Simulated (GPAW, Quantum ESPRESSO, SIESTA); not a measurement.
## bcc W: pressure against volume, fitted and tested on a withheld row

System: bcc W, 1 W in the cell, space group Im-3m.

Method: Kohn-Sham DFT, PBE, GBRV 1.5 ultrasoft pseudopotentials, plane waves (Quantum ESPRESSO 7.5). Settings shared by all rows: setting pp gbrv-pbe-1.5, setting xc PBE, setting ecut 45, setting ecutrho 270, setting stress on, setting alpha 0.3, setting mix plain, setting width 0.1, setting sym 1, setting ε 1.00e-8, setting k (14, 14, 14), 14×14×14 k-mesh.

Each row is one run; the cell is scaled evenly and the fractional positions agree within 0.0002.

The table, with one value held back (times on 2 MPI ranks of Arm Neoverse V2, shared host):

```tsv
volume (Å³/atom)	pressure (GPa)	time
14.793	29.95	6 s
15.114	21.15	5.9 s
15.436	13.21	5.9 s
15.757	?	6 s
16.079	-0.48	6.2 s
16.4	-6.33	6.2 s
16.722	-11.62	6.2 s
17.043	-16.38	6.2 s
17.365	-20.70	5.7 s
```

**Question.** Choose a law, fit it, and give the withheld pressure (volume = 15.757 Å³/atom).

**Law.** The bulk modulus is B = −dP/d ln V, and it changes with volume, so the pressure is fitted as a parabola in u = ln(V/16.079). In symbols, P = c0 + c1 u + c2 u², with pressure in GPa.

**Fit.** Least squares on 8 rows gives c0 = -0.46908, c1 = -310.94 and c2 = 636.121.

```tsv
volume (Å³/atom)	u	computed	fit	computed − fit
14.793	-0.08336	29.95	29.871	0.079
15.114	-0.061893	21.15	21.213	-0.063
15.436	-0.040812	13.21	13.280	-0.070
16.079	0	-0.48	-0.469	-0.011
16.4	0.019767	-6.33	-6.367	0.037
16.722	0.039211	-11.62	-11.683	0.063
17.043	0.058225	-16.38	-16.417	0.037
17.365	0.076943	-20.70	-20.628	-0.072
```

At V = 16.079, where u = 0, the slope gives B = −dP/d ln V = 311 GPa. The fit crosses zero pressure at u = -0.0015, V = 16.05 Å³/atom.

The printed pressures lie about 2 GPa under −dE/dV of the same runs, a sign of an unconverged basis, so the zero of this fit need not be the minimum of the energy.

**Prediction.** At volume = 15.757 Å³/atom, u = -0.020229, so the law predicts 6.081 GPa. The computed value is 6.01 GPa, 0.071 below the prediction (1.2 % of it). The row lies between fitted rows, so this is an interpolation. The miss is about equal to the rms residual of the fit, 0.058.

[Logs are printed without paths, hosts, clocks, repeated set-up lines and the standing remarks that a program may print on its own settings, such as how far it seeks lower states.]

[Hosts, paths, dates, database ids (printed as entryN), source tags and the programs' standing remarks are cut or masked in the printed files.]
